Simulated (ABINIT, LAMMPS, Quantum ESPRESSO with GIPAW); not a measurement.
# Melt-quench, DFT and GIPAW on a model amorphous hydroxylated silica

Aim: build a small model, relax it by DFT, and compute the NMR parameters of every atom, sorted by its surroundings. The system is an amorphous hydroxylated silica of 42 atoms, Si13H2O27.

### Step 1. Making the glass

A disordered network takes many picoseconds of dynamics to form, which is cheap only with a classical potential.

13 SiO2 and 1 Li2O are placed at random in a cube, melted at 4000 K and cooled at 20 K/ps under a pair potential with partial charges, then annealed from 600 K and put through a short minimisation. The parameters are a working set for making starting structures, not a validated force field for this composition.

Contents of glass.data:

```
glass

42 atoms
3 atom types

0 8.4577 xlo xhi
0 8.4577 ylo yhi
0 8.4577 zlo zhi

Masses

1 28.085 # Si
2 6.940 # Li
3 15.999 # O

Atoms # charge

1 1 2.4000 3.2833 0.4767 6.7704
2 1 2.4000 5.5741 7.5669 3.8294
3 1 2.4000 6.8728 2.5987 2.0895
4 1 2.4000 2.9744 5.1686 0.5500
5 1 2.4000 3.5672 3.6359 3.1305
6 1 2.4000 6.4450 5.8773 8.0857
7 1 2.4000 1.7744 6.5678 5.2795
8 1 2.4000 5.4765 0.2644 7.0252
9 1 2.4000 7.8026 3.1887 5.9153
10 1 2.4000 0.0269 7.4722 3.6725
11 1 2.4000 0.3920 1.0808 1.0659
12 1 2.4000 7.3665 1.4692 5.4513
13 1 2.4000 1.5967 3.1292 3.2156
14 2 0.6000 2.9619 7.9578 1.9809
15 2 0.6000 0.7473 7.5279 1.9745
16 3 -1.2000 3.9362 7.3132 5.7982
17 3 -1.2000 0.3414 4.2379 8.0050
18 3 -1.2000 3.4972 2.6241 8.4293
19 3 -1.2000 5.3858 4.0910 3.1273
20 3 -1.2000 3.7101 1.4306 4.5957
21 3 -1.2000 7.7873 8.3253 6.8871
22 3 -1.2000 6.8609 4.7076 1.0199
23 3 -1.2000 5.4598 3.1241 4.7900
24 3 -1.2000 5.8688 6.2375 2.3218
[... 15 lines left out ...]
40 3 -1.2000 2.8010 4.8560 5.0721
41 3 -1.2000 1.6080 8.3951 6.4959
42 3 -1.2000 1.0159 1.0370 3.1727
```

Contents of in.glass:

```
units metal
atom_style charge
boundary p p p
read_data glass.data
pair_style hybrid/overlay coul/dsf 0.25 8.0 pedone 5.5
pair_coeff * * coul/dsf
pair_coeff 1 1 pedone 0 1 1 20 # Si-Si
pair_coeff 1 2 pedone 0 1 1 20 # Si-Li
pair_coeff 1 3 pedone 0.340554 2.0067 2.1 1 # Si-O
pair_coeff 2 2 pedone 0 1 1 20 # Li-Li
pair_coeff 2 3 pedone 0.001114 3.429506 2.68136 1 # Li-O
pair_coeff 3 3 pedone 0.042395 1.379316 3.618701 22 # O-O
neigh_modify every 1 delay 0 check yes one 4000
minimize 1e-6 1e-6 300 3000
reset_timestep 0
timestep 0.001
velocity all create 4000 5310 mom yes rot yes
thermo_style custom step temp pe press vol density
thermo 5000
fix 1 all nvt temp 4000 4000 0.1
run 20000
unfix 1
timestep 0.002
thermo 7708
dump 1 all custom 18500 quench.dump id type xs ys zs
dump_modify 1 sort id
fix 2 all nvt temp 4000 300 0.1
run 92500
unfix 2
undump 1
thermo 2500
fix 3 all npt temp 600 300 0.1 iso 1.0 1.0 1.0
run 15000
unfix 3
fix 4 all box/relax iso 0.0
minimize 1e-10 1e-8 2000 20000
write_dump all custom final.dump id type xs ys zs modify sort id
```

Launch:

```bash
$ lmp -in in.glass -log none -nocite
```

The program printed:

```text
LAMMPS
  orthogonal box = (0 0 0) to (8.4577 8.4577 8.4577)
  42 atoms
   Step          Temp          E_pair         E_mol          TotEng         Press
         0   0             -368.04308      0             -368.04308      66730.952
        67   0             -693.43723      0             -693.43723     -42511.883
67 steps with 42 atoms
Minimization stats:
  Stopping criterion = linesearch alpha is zero
  Energy initial, next-to-last, final =
     -368.043080270939  -693.437225286053  -693.437225286053
   Step          Temp          PotEng         Press          Volume        Density
         0   4000          -693.43723     -5086.1116      605.00203      2.2258228
      5000   3069.3994     -673.71575     -49460.552      605.00203      2.2258228
     10000   4001.7105     -682.5871       52726.967      605.00203      2.2258228
     15000   4157.7822     -668.85953      8472.4833      605.00203      2.2258228
     20000   5082.772      -682.26666     -9227.1737      605.00203      2.2258228
20000 steps with 42 atoms
   Step          Temp          PotEng         Press          Volume        Density
     20000   5082.772      -682.26666     -9227.1737      605.00203      2.2258228
     23124   4460.8989     -671.67945      77709.733      605.00203      2.2258228
     30832   4476.5389     -680.54755     -11530.672      605.00203      2.2258228
     38540   3858.2601     -687.52241      23819.136      605.00203      2.2258228
     46248   2335.8406     -686.93692     -63731.875      605.00203      2.2258228
     53956   2910.8944     -687.39217     -10171.894      605.00203      2.2258228
     61664   1850.3086     -691.74088      16921.708      605.00203      2.2258228
     69372   1971.9274     -694.50013     -26726.311      605.00203      2.2258228
     77080   1769.0311     -695.20915      12502.029      605.00203      2.2258228
     84788   1480.4045     -698.26267      17970.168      605.00203      2.2258228
     92496   1037.2779     -698.28612     -15382.847      605.00203      2.2258228
    100204   835.03768     -700.94769     -21201.124      605.00203      2.2258228
    107912   607.90744     -701.96266      3281.5         605.00203      2.2258228
    112500   298.81782     -703.37467     -10707.201      605.00203      2.2258228
92500 steps with 42 atoms
   Step          Temp          PotEng         Press          Volume        Density
    112500   298.81782     -703.37467     -10707.201      605.00203      2.2258228
    115000   505.54979     -702.41828     -24761.668      588.64604      2.287669
    117500   402.02258     -702.08151      1507.0511      592.70545      2.2720009
    120000   385.12069     -703.13583     -8611.4684      573.01305      2.3500814
    122500   430.96643     -702.58941      10251.004      585.44044      2.3001953
    125000   321.336       -703.71845      15751.391      561.29103      2.3991606
    127500   280.83877     -703.62999      6832.0936      583.23408      2.3088968
15000 steps with 42 atoms
WARNING: Energy due to 1 extra global DOFs will be included in minimizer energies
   Step          Temp          PotEng         Press          Volume        Density
    127500   280.83877     -703.62999      6832.0936      583.23408      2.3088968
    127512   280.83877     -703.63092      6637.4322      583.30448      2.3086182
12 steps with 42 atoms
Minimization stats:
  Stopping criterion = energy tolerance
  Energy initial, next-to-last, final =
     -703.629993443521  -703.630923809854  -703.630923846025
```

After the quench: 2 Li replaced by H on a nearby anion, under-bonded ones first and one H each.

### Step 2. DFT relaxation

NMR parameters follow bond lengths and angles closely, so the start is relaxed by DFT first. Cell and atoms are free. D3 dispersion is added for the weak contacts.

This step: DFT, PBE-D3(BJ), plane-wave PAW (pslibrary 1.0.0 recipes), relaxation (Quantum ESPRESSO with GIPAW 8.0dev (patched build)).

Contents of relax.in:

```
&control
  calculation = 'vc-relax'
  prefix = 'x'
  outdir = './tmp/'
  pseudo_dir = './'
  nstep = 90
  forc_conv_thr = 0.00233372
  etot_conv_thr = 2.0d-04
/
&system
  ibrav = 0
  nat = 42
  ntyp = 3
  ecutwfc = 50
  ecutrho = 330
  nbnd = 114
  nosym = .true.
  vdw_corr = 'grimme-d3'
  dftd3_version = 4
/
&electrons
  conv_thr = 1.0d-06
  mixing_beta = 0.6
  electron_maxstep = 100
/
&ions
/
&cell
  press_conv_thr = 3
/
ATOMIC_SPECIES
  Si 28.085 Si.pbe-n-kjpaw_psl.1.0.0-gipaw.UPF
  H 1.008 H.pbe-kjpaw_psl.1.0.0-gipaw.UPF
  O 15.999 O.pbe-n-kjpaw_psl.1.0.0-gipaw.UPF
CELL_PARAMETERS angstrom
  8.35535878 0.00000000 0.00000000
  0.00000000 8.35535878 0.00000000
  0.00000000 0.00000000 8.35535878
ATOMIC_POSITIONS crystal
  Si 0.24901000 0.20526300 0.50117300
  Si 0.14077600 0.58688800 0.99864700
  Si 0.83946800 0.54261100 0.62802200
  Si 0.41773800 0.09367400 0.16922400
  Si 0.44570300 0.72710500 0.13884000
  Si 0.65692900 0.50298100 0.94467400
  Si 0.42537400 0.22487000 0.83712200
  Si 0.19133700 0.55927600 0.62123600
  Si 0.89294800 0.18889600 0.50488700
  Si 0.52801400 0.69834500 0.51388800
  Si 0.78123100 0.19226300 0.15504000
  Si 0.67296100 0.97243000 0.73847400
  Si 0.90813800 0.88283500 0.01432600
  H 0.94818600 0.52654900 0.15398900
  H 0.89057100 0.91946600 0.14547300
  O 0.88239200 0.35955500 0.59186800
  O 0.07856000 0.13086200 0.51404900
  O 0.38632400 0.90575500 0.12925000
  O 0.18046300 0.52450000 0.81376100
  O 0.80010700 0.89004700 0.85210900
  O 0.77766900 0.54731400 0.80386900
  O 0.00562500 0.63532300 0.58828800
  O 0.33039800 0.19288700 0.68024100
  O 0.33837400 0.15303200 0.34228100
  O 0.60456500 0.11331900 0.17233100
  O 0.83311600 0.82085100 0.17251000
  O 0.90590400 0.09168400 0.04577800
  O 0.06930400 0.77021900 0.98274400
  O 0.30160000 0.60563500 0.10165100
  O 0.34839800 0.18747100 0.00983300
  O 0.68323800 0.58470300 0.51783400
  O 0.20467200 0.39956300 0.51166200
  O 0.57059800 0.83807200 0.64275600
  O 0.02317200 0.47396300 0.08071800
  O 0.76363500 0.07989800 0.59631400
  O 0.56922000 0.08604900 0.83828100
  O 0.84978600 0.22655900 0.32992200
  O 0.71575600 0.36127300 0.06879000
  O 0.58202500 0.65295600 0.03266800
  O 0.35062800 0.64769400 0.57355600
  O 0.49408100 0.72061500 0.32750900
  O 0.51087000 0.39708300 0.83808200
K_POINTS gamma
```

Launch:

```bash
$ mpirun -np 8 pw.x -in relax.in > relax.out
```

The program printed:

```text
gamma-point specific algorithms are used

     bravais-lattice index     =            0
     lattice parameter (alat)  =      15.7893  a.u.
     unit-cell volume          =    3936.3337 (a.u.)^3
     number of atoms/cell      =           42
     number of atomic types    =            3
     number of electrons       =       216.00
     number of Kohn-Sham states=          114
     kinetic-energy cutoff     =      50.0000  Ry
     charge density cutoff     =     330.0000  Ry
     scf convergence threshold =      1.0E-06
     mixing beta               =       0.6000
     number of iterations used =            8  plain     mixing
     energy convergence thresh.=      2.0E-04
     force convergence thresh. =      2.3E-03
     press convergence thresh. =      3.0E+00
     Exchange-correlation= SLA-PW-PBX-PBC
                           (   1   4   3   4   0   0   0)
     nstep                     =           90

     celldm(1)=  15.789340  celldm(2)=   0.000000  celldm(3)=   0.000000
     celldm(4)=   0.000000  celldm(5)=   0.000000  celldm(6)=   0.000000

     crystal axes: (cart. coord. in units of alat)
               a(1) = (   1.000000   0.000000   0.000000 )
               a(2) = (   0.000000   1.000000   0.000000 )
               a(3) = (   0.000000   0.000000   1.000000 )

     reciprocal axes: (cart. coord. in units 2 pi/alat)
               b(1) = (  1.000000  0.000000  0.000000 )
               b(2) = (  0.000000  1.000000  0.000000 )
               b(3) = (  0.000000  0.000000  1.000000 )
[...]
atomic species   valence    mass     pseudopotential
     Si                4.00    28.08500     Si( 1.00)
     H                 1.00     1.00800     H ( 1.00)
     O                 6.00    15.99900     O ( 1.00)

     No symmetry found

   Cartesian axes

     site n.     atom                  positions (alat units)
         1        Si     tau(   1) = (   0.2490100   0.2052630   0.5011730  )
         2        Si     tau(   2) = (   0.1407760   0.5868880   0.9986470  )
         3        Si     tau(   3) = (   0.8394680   0.5426110   0.6280220  )
         4        Si     tau(   4) = (   0.4177380   0.0936740   0.1692240  )
         5        Si     tau(   5) = (   0.4457030   0.7271050   0.1388400  )
         6        Si     tau(   6) = (   0.6569290   0.5029810   0.9446740  )
[...]
11        Si     tau(  11) = (   0.7812310   0.1922630   0.1550400  )
        12        Si     tau(  12) = (   0.6729610   0.9724300   0.7384740  )
        13        Si     tau(  13) = (   0.9081380   0.8828350   0.0143260  )
        14        H      tau(  14) = (   0.9481860   0.5265490   0.1539890  )
        15        H      tau(  15) = (   0.8905710   0.9194660   0.1454730  )
        16        O      tau(  16) = (   0.8823920   0.3595550   0.5918680  )
        17        O      tau(  17) = (   0.0785600   0.1308620   0.5140490  )
        18        O      tau(  18) = (   0.3863240   0.9057550   0.1292500  )
        19        O      tau(  19) = (   0.1804630   0.5245000   0.8137610  )
        20        O      tau(  20) = (   0.8001070   0.8900470   0.8521090  )
        21        O      tau(  21) = (   0.7776690   0.5473140   0.8038690  )
[...]
40        O      tau(  40) = (   0.3506280   0.6476940   0.5735560  )
        41        O      tau(  41) = (   0.4940810   0.7206150   0.3275090  )
        42        O      tau(  42) = (   0.5108700   0.3970830   0.8380820  )

     DFT-D3 Dispersion Correction (3-body terms):
       Reference C6 values for interpolation:

         atom   Coordination number   C6
         H          0.912             6.05
         H          0.000            15.18
         O          0.000            31.01
         O          0.993            25.63
         O          1.989            20.74
         Si         0.000           635.71
         Si         0.951           540.53
         Si         1.944           466.25
         Si         2.941           443.01
         Si         3.868           299.55

       Values used:

         atom   Coordination number  R0_AB[au]  C6      C8
         Si         4.604            3.583    299.56  21426.80
         Si         4.571            3.583    299.57  21427.14
         Si         4.820            3.583    299.55  21425.82
         Si         4.672            3.583    299.56  21426.32
         Si         4.702            3.583    299.56  21426.17
         Si         4.627            3.583    299.56  21426.60
[...]
O          2.031            2.345     20.80    419.79
         O          2.035            2.345     20.80    419.76
         O          2.026            2.345     20.80    419.84

         Molecular C6 ( Ry / a.u.^6 ) =    119558.26

     number of k points=     1
                       cart. coord. in units 2pi/alat
[...]
Dense  grid:   199152 G-vectors     FFT dimensions: (  96,  96,  96)

     Smooth grid:    94092 G-vectors     FFT dimensions: (  72,  72,  72)

     Check: negative core charge=   -0.000003

     Initial potential from superposition of free atoms

     starting charge     215.9927, renormalised to     216.0000
     Starting wfcs are  162 randomized atomic wfcs

     Self-consistent Calculation
[...]
c_bands:  1 eigenvalues not converged
[...]
c_bands:  2 eigenvalues not converged
[...]
[... 598 further iterations ...]
[...]
End of self-consistent calculation
     [one-electron energies left out]

     highest occupied, lowest unoccupied level (ev):     1.4585    6.6763
[...]
total all-electron energy =    -11611.544390 Ry
[...]
The total energy is the sum of the following terms:
[...]
DFT-D3 Dispersion         =      -0.34999597 Ry
     one-center paw contrib.   =    -720.82829492 Ry

     convergence has been achieved in  22 iterations

     Forces acting on atoms (cartesian axes, Ry/au):
[...]
Total force =     0.007741     Total SCF correction =     0.000137

     Computing stress (Cartesian axis) and pressure

          total   stress  (Ry/bohr**3)                   (kbar)     P=        0.86
   0.00000139   0.00000122  -0.00000280            0.20        0.18       -0.41
   0.00000122   0.00000856  -0.00000284            0.18        1.26       -0.42
  -0.00000280  -0.00000284   0.00000757           -0.41       -0.42        1.11

     Rough estimate of the error that the scf leaves in this stress (largest component):     0.07 kbar

     XML data file, charge density, pseudopotentials, collected wavefunctions

   JOB DONE.
```

The job ended after 67 min (8 MPI ranks of Arm Neoverse N1, shared host; peak memory 1.7 GiB).

Relaxation path (22 of 74):

```tsv
step	energy less that of the first step (eV)	largest force (eV/Å)	volume (Å³)
1	0.0000	19.2277	583.30
4	-6.6849	3.7227	596.66
8	-8.3595	0.7711	579.93
11	-8.6321	0.5627	580.65
15	-8.8576	0.7310	583.89
18	-8.9989	0.3643	582.10
22	-9.0897	0.2795	581.53
25	-9.1287	0.1984	580.37
29	-9.1843	0.4127	581.25
32	-9.2300	0.2605	582.95
36	-9.2916	0.1681	581.28
39	-9.3278	0.2873	580.52
43	-9.3513	0.0900	581.02
46	-9.3596	0.0888	582.20
50	-9.3691	0.0949	582.79
53	-9.3783	0.1162	584.37
57	-9.3920	0.0786	584.92
60	-9.4050	0.1277	584.55
64	-9.4203	0.1089	585.18
67	-9.4288	0.1220	584.43
71	-9.4381	0.1001	584.66
74	-9.4391	0.0610	584.72
```

```tsv
cell as run	before	after	change
a (Å)	8.355	8.206	-1.8 %
b (Å)	8.355	8.885	+6.3 %
c (Å)	8.355	8.066	-3.5 %
α (°)	90.00	93.76	+4.2 %
β (°)	90.00	85.84	-4.6 %
γ (°)	90.00	87.72	-2.5 %
volume (Å³/atom)	13.89	13.92	+0.2 %
```

The atoms that moved most (Å, as changes of fractional coordinates times the final cell):

```tsv
atom	dx	dy	dz	length
H15	-1.227	-0.098	0.320	1.272
H14	-0.392	1.047	0.089	1.122
O34	-0.359	0.801	0.295	0.926
O37	0.544	-0.223	-0.350	0.684
O35	0.092	-0.311	-0.530	0.621
O16	-0.511	-0.194	-0.223	0.590
O20	0.109	-0.197	-0.521	0.567
O27	0.057	-0.053	-0.502	0.508
```

The last row is the closing SCF, with the plane waves laid anew for the final cell, so its energy isn't on the footing of the rows before.

(Continued in part 2 of 3.)

[Banner, clock, file and message-heading lines were taken out of the pw.x and gipaw.x logs.]

[Logs are printed without paths, hosts, clocks, repeated set-up lines and the standing remarks that a program may print on its own settings, such as how far it seeks lower states.]

[Hosts, paths, dates, database ids (printed as entryN), source tags and the programs' standing remarks are cut or masked in the printed files.]

[Where a shifted k mesh is named, it is that of the shielding runs; field gradients and relaxations by the unnamed code can have run on the unshifted mesh.]
